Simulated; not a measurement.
**Simulated STM of CO2 on Ag(100), top site**

Aim: Tersoff-Hamann images and vacuum spectra of CO2 on Ag(100), top site.

Main program and level: unnamed code; plane-wave DFT, PBE-D3(BJ), built-in PAW, in the first sound run; inputs show where later runs differ.

## 1. Starting point

The cell holds 30 atoms: 27 Ag, 1 C and 2 O. Cell: a = 8.676 Å, b = 8.676 Å, c = 23.990 Å, α = 90.0°, β = 90.0°, γ = 90.0°. Vacuum lies along c.

## 2. Relaxing the slab

The structure is relaxed first, because levels and dipoles at a surface follow the positions of the outer atoms.

The input, input.yaml:

```yaml
crystal:
  lattice:
    - [8.6762002052, 0.0, 0.0]
    - [0.0, 8.6762002052, 0.0]
    - [0.0, 0.0, 23.99]
  atoms:
    - { symbol: Ag, position: [0.0, 0.0, 0.3543142976] }
    - { symbol: Ag, position: [0.0, 0.33333333, 0.3543142976] }
    - { symbol: Ag, position: [0.0, 0.66666667, 0.3543142976] }
    - { symbol: Ag, position: [0.33333333, 0.0, 0.3543142976] }
    - { symbol: Ag, position: [0.33333333, 0.33333333, 0.3543142976] }
    - { symbol: Ag, position: [0.33333333, 0.66666667, 0.3543142976] }
    - { symbol: Ag, position: [0.66666667, 0.0, 0.3543142976] }
    - { symbol: Ag, position: [0.66666667, 0.33333333, 0.3543142976] }
    - { symbol: Ag, position: [0.66666667, 0.66666667, 0.3543142976] }
    - { symbol: Ag, position: [0.16666667, 0.16666667, 0.4395581492] }
    - { symbol: Ag, position: [0.16666667, 0.5, 0.4395581492] }
    - { symbol: Ag, position: [0.16666667, 0.83333333, 0.4395581492] }
    - { symbol: Ag, position: [0.5, 0.16666667, 0.4395581492] }
    - { symbol: Ag, position: [0.5, 0.5, 0.4395581492] }
    - { symbol: Ag, position: [0.5, 0.83333333, 0.4395581492] }
    - { symbol: Ag, position: [0.83333333, 0.16666667, 0.4395581492] }
    - { symbol: Ag, position: [0.83333333, 0.5, 0.4395581492] }
    - { symbol: Ag, position: [0.83333333, 0.83333333, 0.4395581492] }
    - { symbol: Ag, position: [0.0, 0.0, 0.5248020008] }
    - { symbol: Ag, position: [0.0, 0.33333333, 0.5248020008] }
    - { symbol: Ag, position: [0.0, 0.66666667, 0.5248020008] }
    - { symbol: Ag, position: [0.33333333, 0.0, 0.5248020008] }
    - { symbol: Ag, position: [0.33333333, 0.33333333, 0.5248020008] }
    - { symbol: Ag, position: [0.33333333, 0.66666667, 0.5248020008] }
    - { symbol: Ag, position: [0.66666667, 0.0, 0.5248020008] }
    - { symbol: Ag, position: [0.66666667, 0.33333333, 0.5248020008] }
    - { symbol: Ag, position: [0.66666667, 0.66666667, 0.5248020008] }
    - { symbol: C, position: [0.0, 0.0, 0.6456857024] }
    - { symbol: O, position: [0.0, 0.1358495623, 0.6456857024] }
    - { symbol: O, position: [1.0, 0.8641504377, 0.6456857024] }
kpoints:
  mp_grid: { grid: [4, 4, 1] }
hamiltonian:
  xc: pbe
  dispersion: d3bj
scf:
  occupations: { method: fermi_dirac, width: 0.1 }
  convergence: { dr2_threshold: 1.0e-08 }
efield:
  axis: 3
  dipole_correction: true
  ramp_position: 0.97
  ramp_width: 0.06
relax:
  f_tol: 0.015
  max_steps: 90
  constraints: [{ sites: [0, 1, 2, 3, 4, 5, 6, 7, 8] }]
output:
  write_potential: true
  write_density: true
  volumetric_format: npy
```

Command:

```
dft run input.yaml --threads 4 --pin off --max-ram 12288MiB --backend cpu --events-out ev --progress --plain --runs-dir out
```

Numbers of over 12 decimals in the logs are rounded to 6 here.

What it wrote:

```text
Engine: dft, x86_64-unknown-linux-gnu
Pseudopotentials: kind: paw
Pseudopotential: Ag, paw, valence charge 19, recommended cutoff 420 eV (normal), Ag.paw
Pseudopotential: C, paw, valence charge 4, recommended cutoff 420 eV (normal), C.paw
Pseudopotential: O, paw, valence charge 6, recommended cutoff 420 eV (normal), O.paw
Functional definition: PBE
  parameter kappa = 0.804
  parameter beta = 0.066725
  exchange = pbe_x(kappa = kappa, mu = beta*pi^2/3)
  correlation = pbe_c(beta = beta)
Crystal: 30 atoms, lattice volume = 1805.882 Å³
Basis set: ecut = 420 eV, 35321 PW (Γ), exchange–correlation on 120×120×324 points (8 copies of the dense FFT grid, shifted against one another)
Bands: 318, of which v1, the nominal top of the filled ones, is band 265 counted from 1 (264 counted from 0)
Symmetry: 4 space group operations
Space group: Pmm2 (ITA 25), of the structure as read, at distance tolerance 1.2e-4 Å
k-points: 9 of 16
Non-local potential: Ag, projectors of the file, l = 0: 3, l = 1: 2, l = 2: 2, l = 3: 1
Non-local potential: C, projectors of the file, l = 0: 2, l = 1: 2, l = 2: 1
Non-local potential: O, projectors of the file, l = 0: 2, l = 1: 2, l = 2: 1
PAW form: soft (Blöchl's): semilocal exchange-correlation on the pseudo side does not see the compensation charge
PAW one-centre angular grid: Ag, 590 points (default); XC on 64 Gauss nodes
PAW one-centre angular grid: C, 110 points (default); XC on 64 Gauss nodes
PAW one-centre angular grid: O, 110 points (default); XC on 64 Gauss nodes
Initial density: superposition of atomic densities (neutral atoms: chi_scale 0, normalization atom), corrected by the library's trained network
Initial wavefunctions: pseudopotential atomic-orbital guess
Functional: x = pbe(κ = 0.804, μ = 0.219515), c = pbe(β = 0.066725)
SCF iter   1: F=—  HF=-206332.120378 eV  |F-HF|=—  |Δ(HF+E_count)|=         —  Δρ=1.85e-3  dr2=1.70e-1  ethr=1.77e-3  p=-0.066 e·Å  D=-6.66e-3 V/Å  ΔV_dip=0.16 eV  dr2_dipole=7.99e-3  V_vac-E_F(+/−)=4.40/4.24 eV  ⟨swp⟩=7.6  Hψ=12928  notcnv=0  defer=192
efield: sawtooth ramp at fractional position 0.9700 (set: `efield.ramp_position`, or a place that a band, a saddle search or an elastic batch's reference lends), width 0.0600; the density the first Hamiltonian is built on has a dipole p = -0.066 e·Å; the dipole correction subtracts the counter field D = -6.66e-3 V/Å, which shifts the + side's vacuum level by +0.16 eV against the − side's; the planar-averaged density in the ramp window peaks in size at 3.6e-6 e/Å³
preconditioner: auto → LDOS  [metal: Δε(μ)=0.045 eV  Ē_g=8.779 eV  σ=0.100 eV  W_gap=0.11  n_scr=324 (ndim 8)  ℏωp=15.5 eV  f_vac=0.665  D(μ)=11.43/eV (n_scr^D=48)  β→1.0]
SCF iter   2: F=—  HF=-206332.124603 eV  |F-HF|=—  |Δ(HF+E_count)|=   4.23e-3  Δρ=2.10e-3  dr2=9.77e-2  ethr=3.21e-5  p=0.030 e·Å  D=3.04e-3 V/Å  ΔV_dip=-0.07 eV  dr2_dipole=2.99e-6  V_vac-E_F(+/−)=4.24/4.31 eV  ⟨swp⟩=3.0  Hψ=5478  notcnv=0  defer=283
SCF iter   3: F=—  HF=-206332.103323 eV  |F-HF|=—  |Δ(HF+E_count)|=   2.13e-2  Δρ=9.28e-4  dr2=1.46e-2  ethr=1.85e-5  p=0.033 e·Å  D=3.26e-3 V/Å  ΔV_dip=-0.08 eV  dr2_dipole=2.47e-5  V_vac-E_F(+/−)=4.23/4.31 eV  ⟨swp⟩=3.7  Hψ=4749  notcnv=0  defer=283
SCF iter   4: F=—  HF=-206332.100439 eV  |F-HF|=—  |Δ(HF+E_count)|=   2.88e-3  Δρ=1.39e-4  dr2=1.06e-3  ethr=2.76e-6  p=0.044 e·Å  D=4.45e-3 V/Å  ΔV_dip=-0.11 eV  dr2_dipole=7.83e-7  V_vac-E_F(+/−)=4.21/4.31 eV  ⟨swp⟩=3.1  Hψ=4002  notcnv=0  defer=283
SCF iter   5: F=—  HF=-206332.100422 eV  |F-HF|=—  |Δ(HF+E_count)|=   1.67e-5  Δρ=5.09e-5  dr2=1.15e-4  ethr=2.00e-7  p=0.050 e·Å  D=5.00e-3 V/Å  ΔV_dip=-0.12 eV  dr2_dipole=7.41e-6  V_vac-E_F(+/−)=4.20/4.32 eV  ⟨swp⟩=2.2  Hψ=4159  notcnv=0  defer=281
SCF iter   6: F=—  HF=-206332.100426 eV  |F-HF|=—  |Δ(HF+E_count)|=   4.34e-6  Δρ=3.02e-5  dr2=3.18e-5  ethr=2.17e-8  p=0.051 e·Å  D=5.07e-3 V/Å  ΔV_dip=-0.12 eV  dr2_dipole=3.32e-6  V_vac-E_F(+/−)=4.20/4.32 eV  ⟨swp⟩=2.2  Hψ=4119  notcnv=0  defer=280
SCF iter   7: F=—  HF=-206332.100541 eV  |F-HF|=—  |Δ(HF+E_count)|=   1.15e-4  Δρ=8.82e-6  dr2=2.19e-6  ethr=6.00e-9  p=0.050 e·Å  D=5.04e-3 V/Å  ΔV_dip=-0.12 eV  dr2_dipole=2.88e-7  V_vac-E_F(+/−)=4.20/4.32 eV  ⟨swp⟩=2.0  Hψ=4595  notcnv=0  defer=279
SCF iter   8: F=—  HF=-206332.100542 eV  |F-HF|=—  |Δ(HF+E_count)|=   5.86e-7  Δρ=2.85e-6  dr2=1.43e-7  ethr=4.14e-10  p=0.050 e·Å  D=5.03e-3 V/Å  ΔV_dip=-0.12 eV  dr2_dipole=1.59e-8  V_vac-E_F(+/−)=4.20/4.32 eV  ⟨swp⟩=2.0  Hψ=4207  notcnv=0  defer=279
SCF iter   9: F=—  HF=-206332.100542 eV  |F-HF|=—  |Δ(HF+E_count)|=   5.18e-7  Δρ=1.07e-6  dr2=2.34e-8  ethr=2.71e-11  p=0.050 e·Å  D=5.02e-3 V/Å  ΔV_dip=-0.12 eV  dr2_dipole=5.88e-10  V_vac-E_F(+/−)=4.20/4.32 eV  ⟨swp⟩=2.0  Hψ=4233  notcnv=0  defer=279
SCF iter  10: F=-206332.100542 eV  HF=-206332.100542 eV  |F-HF|=8.15e-9  |Δ(HF+E_count)|=   3.47e-8  Δρ=3.33e-7  dr2=2.10e-9  ethr=1.89e-12  p=0.050 e·Å  D=5.02e-3 V/Å  ΔV_dip=-0.12 eV  dr2_dipole=2.15e-11  V_vac-E_F(+/−)=4.20/4.32 eV  ⟨swp⟩=8.3  Hψ=16807  notcnv=0
SCF 1 converged in 10 iterations: F = -206332.100542 eV  dr2 = 2.10e-9
  greatest PAW one-centre occupation: 1.000 electrons in one spin orbital (limit 2), on the Ag atom at site 17 (counted from 0), in its partial waves of l = 0
relax step   1: F+E_penalty+E_count = -206332.10054221 eV  Δ(F+E_penalty+E_count) = +0.000e0 eV  max|allowed force component| = 6.034e-1 eV/Å  Δτ_max = 0.0000 Å  (10 SCF iters, accepted)
Initial density: handed on by an earlier stage of this run
Initial wavefunctions: those handed on with the density
iter 1 solved again at ethr=6.72e-5 eV; its pass at ethr=3.10e-3 eV (dr2=3.55e-1 eV) is discarded
SCF iter   1: F=—  HF=-206332.261777 eV  |F-HF|=—  |Δ(HF+E_count)|=         —  Δρ=6.32e-3  dr2=3.60e-1  ethr=6.72e-5  p=0.050 e·Å  D=5.02e-3 V/Å  ΔV_dip=-0.12 eV  dr2_dipole=1.86e-3  V_vac-E_F(+/−)=4.20/4.32 eV  ⟨swp⟩=2.0  Hψ=10751  notcnv=0  defer=252
efield: sawtooth ramp at fractional position 0.9700 (set: `efield.ramp_position`, or a place that a band, a saddle search or an elastic batch's reference lends), width 0.0600; the density the first Hamiltonian is built on has a dipole p = 0.050 e·Å; the dipole correction subtracts the counter field D = 5.02e-3 V/Å, which shifts the + side's vacuum level by -0.12 eV against the − side's; the planar-averaged density in the ramp window peaks in size at 4.0e-7 e/Å³
preconditioner: auto → LDOS  [metal: Δε(μ)=0.066 eV  Ē_g=8.794 eV  σ=0.100 eV  W_gap=0.16  n_scr=324 (ndim 8)  ℏωp=15.5 eV  f_vac=0.665  D(μ)=11.59/eV (n_scr^D=48)  β→1.0]
[...]
SCF iter   2: F=—  HF=-206332.173469 eV  |F-HF|=—  |Δ(HF+E_count)|=   1.82e-5  Δρ=2.46e-5  dr2=1.02e-5  ethr=1.30e-8  p=0.015 e·Å  D=1.47e-3 V/Å  ΔV_dip=-0.04 eV  dr2_dipole=2.47e-8  V_vac-E_F(+/−)=4.28/4.32 eV  ⟨swp⟩=3.0  Hψ=4861  notcnv=0  defer=299
SCF iter   3: F=—  HF=-206332.173529 eV  |F-HF|=—  |Δ(HF+E_count)|=   6.01e-5  Δρ=8.56e-6  dr2=1.39e-6  ethr=1.92e-9  p=0.014 e·Å  D=1.42e-3 V/Å  ΔV_dip=-0.03 eV  dr2_dipole=3.54e-9  V_vac-E_F(+/−)=4.28/4.32 eV  ⟨swp⟩=3.0  Hψ=4906  notcnv=0  defer=299
SCF iter   4: F=—  HF=-206332.173529 eV  |F-HF|=—  |Δ(HF+E_count)|=   3.08e-7  Δρ=3.49e-6  dr2=1.75e-7  ethr=2.62e-10  p=0.014 e·Å  D=1.43e-3 V/Å  ΔV_dip=-0.03 eV  dr2_dipole=1.25e-9  V_vac-E_F(+/−)=4.28/4.32 eV  ⟨swp⟩=3.0  Hψ=5306  notcnv=0  defer=299
SCF iter   5: F=-206332.173529 eV  HF=-206332.173529 eV  |F-HF|=5.03e-9  |Δ(HF+E_count)|=   7.65e-9  Δρ=5.06e-7  dr2=5.23e-9  ethr=1.89e-12  p=0.014 e·Å  D=1.43e-3 V/Å  ΔV_dip=-0.03 eV  dr2_dipole=3.17e-10  V_vac-E_F(+/−)=4.28/4.32 eV  ⟨swp⟩=7.1  Hψ=19147  notcnv=0
SCF 8 converged in 5 iterations: F = -206332.173529 eV  dr2 = 5.23e-9
relax step   8: F+E_penalty+E_count = -206332.17352851 eV  Δ(F+E_penalty+E_count) = -2.905e-5 eV  max|allowed force component| = 9.683e-4 eV/Å  Δτ_max = 0.0049 Å  (5 SCF iters, accepted)
NSCF: frozen V_eff on 9 k-points
the search or the solves at the SCF's close seem to have found levels that the self-consistency loop had missed (the run counts 2). By its estimate they hold under 1e-12 electrons; where the run keeps them, the occupations were computed again with them
WARN: The output density's exchange-correlation potential varies sharply where the density is thin. Do not read a vacuum level from v_tot or v_xc, or from such a field of the output density. On a cell that repeats whose density bears no net charge and no dipole along the vacuum's axis use v_es (v_loc + v_h of the components); under efield.dipole_correction with no amplitude use v_es + v_field, which holds any externa [...]
SCF converged after 5 iterations
Free energy (F): -206332.173529 eV
Harris-Foulkes:  -206332.173529 eV  (|F-HF|=5.03e-9)
Internal energy: -206331.812628 eV  (E = F + TS)
E sigma→0 (E₀):  -206331.993078 eV
Entropy (-TS):   -0.360901 eV (-12.030 meV/atom)
Fermi energy:    1.412338 eV
Dipole field:    D = 0.001437 V/Å  (p = 0.014340 e·Å, saw-weighted, corrected)
Work function:   Φ+ = 4.2834 eV   Φ− = 4.3179 eV
Levels:          The Fermi level and band energies are counted from a zero that moves with the ramp; work functions are not
--- Per-component energies (eV) ---
  E_band       = -14570.615078
  E_kinetic    = 14669.676108
  E_local      = -784218.890006  (includes V_loc(G=0)·N_el)
  E_nonlocal   = 2295.349981
  E_hartree    = 385228.338103
  E_xc         = -5167.525598
  E_vxc        = -6562.032828  (∫ρ·V_xc dr)
  E_paw        = -105782.953366  (= ΣΔE_a)
  E_vpaw       = -11212.377575  (= ΣTr[D̂ρ^β])
  E_aug_tail   = 0.013619  (compensation charges beyond the density's cutoff)
  E_efield     = 0.000010  (sawtooth field / dipole correction)
  E_vefield    = 0.985422  (∫n·V_field dr)
  E_ewald      = 286654.554340
  E_disp       = -10.375819  (pairwise vdW)
  E_smearing   = -0.360901  (= −TS)
  E_closure    = -0.000000  (closes the sum)
  Σ components = -206332.173529   (vs F -206332.173529, Δ=0.00e0)
--- Forces (eV/Å), atoms counted from 1 ---
  atom   1  Ag     0.00000000     0.00000000     0.00352198
  atom   2  Ag     0.00000000     0.00627149     0.00076582
  atom   3  Ag     0.00000000    -0.00627149     0.00076582
  atom   4  Ag     0.00550972     0.00000000    -0.00407237
  atom   5  Ag     0.00508386     0.00528396     0.00010561
  atom   6  Ag     0.00508386    -0.00528396     0.00010561
  atom   7  Ag    -0.00550972     0.00000000    -0.00407237
  atom   8  Ag    -0.00508386     0.00528396     0.00010561
  atom   9  Ag    -0.00508386    -0.00528396     0.00010561
  atom  10  Ag    -0.00031593    -0.00028204     0.00011967
  atom  11  Ag    -0.00003792     0.00000000    -0.00003936
  atom  12  Ag    -0.00031593     0.00028204     0.00011967
  atom  13  Ag     0.00000000    -0.00002608    -0.00002278
  atom  14  Ag     0.00000000     0.00000000     0.00001219
  atom  15  Ag     0.00000000     0.00002608    -0.00002278
  atom  16  Ag     0.00031593    -0.00028204     0.00011967
  atom  17  Ag     0.00003792     0.00000000    -0.00003936
  atom  18  Ag     0.00031593     0.00028204     0.00011967
  atom  19  Ag     0.00000000     0.00000000    -0.00030183
  atom  20  Ag     0.00000000    -0.00012758     0.00005408
  atom  21  Ag     0.00000000     0.00012758     0.00005408
  atom  22  Ag    -0.00010963     0.00000000     0.00004776
  atom  23  Ag     0.00000316     0.00000175     0.00010352
  atom  24  Ag     0.00000316    -0.00000175     0.00010352
  atom  25  Ag     0.00010963     0.00000000     0.00004776
  atom  26  Ag    -0.00000316     0.00000175     0.00010352
  atom  27  Ag    -0.00000316    -0.00000175     0.00010352
  atom  28  C      0.00000000     0.00000000     0.00096829
  atom  29  O      0.00000000     0.00036872     0.00050055
  atom  30  O      0.00000000    -0.00036872     0.00050055
  max |Σ_I F_I| component: 1.68e-5 eV/Å
--- Band table (eV; the first three rows and the last of 9) ---
  k-point 0: bands = [... 261 lower, 0.2536, 0.2559, 0.2588, 0.2604, 0.7029, 2.4124, 2.4171, 2.4195, ... 49 higher]
  k-point 1: bands = [... 261 lower, 0.1358, 0.8825, 0.9670, 1.4551, 1.4622, 1.4940, 1.4976, 2.0558, ... 49 higher]
  k-point 2: bands = [... 261 lower, 0.7037, 0.7094, 1.0172, 1.3492, 1.3527, 1.3795, 1.7781, 3.0261, ... 49 higher]
  k-point 8: bands = [... 261 lower, 1.6808, 1.6838, 1.8783, 1.8856, 1.8866, 1.8886, 1.9826, 1.9833, ... 49 higher]
--- Relaxed structure (8 steps of the walk, 6 accepted, 0 SCFs on fresh bases) ---
  F+E_penalty+E_count = -206332.17352851 eV   max|allowed force component| = 9.683e-4 eV/Å
  atoms:
    - { symbol: Ag, position: [0.0, 0.0, 0.354314] }
    - { symbol: Ag, position: [0.0, 0.33333333, 0.354314] }
    - { symbol: Ag, position: [0.0, 0.66666667, 0.354314] }
    - { symbol: Ag, position: [0.33333333, 0.0, 0.354314] }
    - { symbol: Ag, position: [0.33333333, 0.33333333, 0.354314] }
    - { symbol: Ag, position: [0.33333333, 0.66666667, 0.354314] }
    - { symbol: Ag, position: [0.66666667, 0.0, 0.354314] }
    - { symbol: Ag, position: [0.66666667, 0.33333333, 0.354314] }
    - { symbol: Ag, position: [0.66666667, 0.66666667, 0.354314] }
    - { symbol: Ag, position: [0.167041, 0.167091, 0.439072] }
    - { symbol: Ag, position: [0.166602, 0.5, 0.439407] }
    - { symbol: Ag, position: [0.167041, 0.832909, 0.439072] }
    - { symbol: Ag, position: [0.5, 0.166653, 0.439292] }
    - { symbol: Ag, position: [0.5, 0.5, 0.439316] }
    - { symbol: Ag, position: [0.5, 0.833347, 0.439292] }
    - { symbol: Ag, position: [0.832959, 0.167091, 0.439072] }
    - { symbol: Ag, position: [0.833398, 0.5, 0.439407] }
    - { symbol: Ag, position: [0.832959, 0.832909, 0.439072] }
    - { symbol: Ag, position: [0.0, 0.0, 0.522683] }
    - { symbol: Ag, position: [0, 0.333104, 0.524333] }
    - { symbol: Ag, position: [0, 0.666896, 0.524333] }
    - { symbol: Ag, position: [0.333118, 0.0, 0.524213] }
    - { symbol: Ag, position: [0.333366, 0.333227, 0.524280] }
    - { symbol: Ag, position: [0.333366, 0.666773, 0.524280] }
    - { symbol: Ag, position: [0.666882, 0.0, 0.524213] }
    - { symbol: Ag, position: [0.666634, 0.333227, 0.524280] }
    - { symbol: Ag, position: [0.666634, 0.666773, 0.524280] }
    - { symbol: C, position: [0.0, 0.0, 0.662296] }
    - { symbol: O, position: [0, 0.134995, 0.662448] }
    - { symbol: O, position: [1.0, 0.865005, 0.662448] }
```

Wall time 13 min (4 threads of Intel Xeon Platinum 8488C (Sapphire Rapids), shared host); peak memory 11 GiB.

This run has no spin polarisation although its electron count is odd.

The steps of the relaxation:

```csv
step,energy less that of the first step (eV),largest force component (eV/Å)
1,0.0000,0.6034
2,-0.0574,0.2015
3,-0.0716,0.0908
4,-0.0695,0.4684
5,-0.0724,0.0260
6,-0.0730,0.0200
7,-0.0729,0.0468
8,-0.0730,0.0010
```

Relaxation steps 4, 7 were tried and not accepted.

Forces are held to the 4 operations that the run works with; a distortion that breaks them can't arise in this run.

The atoms that moved most (Å):

```csv
atom,dx,dy,dz,length
O30,0.000,0.007,0.402,0.402
O29,0.000,-0.007,0.402,0.402
C28,0.000,0.000,0.398,0.398
Ag19,0.000,0.000,-0.051,0.051
Ag25,0.002,0.000,-0.014,0.014
Ag22,-0.002,0.000,-0.014,0.014
Ag18,-0.003,-0.004,-0.012,0.013
Ag16,-0.003,0.004,-0.012,0.013
```

Final coordinates:

```cif
data_structure
_symmetry_space_group_name_H-M 'P 1'
_symmetry_Int_Tables_number 1
_cell_length_a 8.6762
_cell_length_b 8.6762
_cell_length_c 23.9900
_cell_angle_alpha 90.000
_cell_angle_beta 90.000
_cell_angle_gamma 90.000
_cell_volume 1805.88
loop_
_atom_site_label
_atom_site_type_symbol
_atom_site_fract_x
_atom_site_fract_y
_atom_site_fract_z
_atom_site_occupancy
Ag1 Ag 0.00000 0.00000 0.35431 1
Ag2 Ag 0.00000 0.33333 0.35431 1
Ag3 Ag 0.00000 0.66667 0.35431 1
Ag4 Ag 0.33333 0.00000 0.35431 1
Ag5 Ag 0.33333 0.33333 0.35431 1
Ag6 Ag 0.33333 0.66667 0.35431 1
Ag7 Ag 0.66667 0.00000 0.35431 1
Ag8 Ag 0.66667 0.33333 0.35431 1
Ag9 Ag 0.66667 0.66667 0.35431 1
Ag10 Ag 0.16704 0.16709 0.43907 1
Ag11 Ag 0.16660 0.50000 0.43941 1
Ag12 Ag 0.16704 0.83291 0.43907 1
Ag13 Ag 0.50000 0.16665 0.43929 1
Ag14 Ag 0.50000 0.50000 0.43932 1
Ag15 Ag 0.50000 0.83335 0.43929 1
Ag16 Ag 0.83296 0.16709 0.43907 1
Ag17 Ag 0.83340 0.50000 0.43941 1
Ag18 Ag 0.83296 0.83291 0.43907 1
Ag19 Ag 0.00000 0.00000 0.52268 1
Ag20 Ag 0.00000 0.33310 0.52433 1
Ag21 Ag 0.00000 0.66690 0.52433 1
Ag22 Ag 0.33312 0.00000 0.52421 1
Ag23 Ag 0.33337 0.33323 0.52428 1
Ag24 Ag 0.33337 0.66677 0.52428 1
Ag25 Ag 0.66688 0.00000 0.52421 1
Ag26 Ag 0.66663 0.33323 0.52428 1
Ag27 Ag 0.66663 0.66677 0.52428 1
C28 C 0.00000 0.00000 0.66230 1
O29 O 0.00000 0.13500 0.66245 1
O30 O 0.00000 0.86500 0.66245 1
```

This step gave:

| Quantity | Value |
| --- | --- |
| energy at zero smearing | -206331.9931 eV |
| work function, upper face | 4.283 eV |
| work function, lower face | 4.318 eV |
| dipole along the normal | 0.01434 e·Å |
| step between the vacuum levels | -0.03446 eV |

The relaxation took 8 steps and lowered the energy by 0.073 eV; the largest force on the free atoms ends at 9.7e-4 eV/Å.

The work function of the upper face is 4.28 eV.

[end of part 1 of 3]

[Logs are printed without paths, hosts, clocks, repeated set-up lines and the standing remarks that a program may print on its own settings, such as how far it seeks lower states.]

[Hosts, paths, dates, database ids (printed as entryN), source tags and the programs' standing remarks are cut or masked in the printed files.]
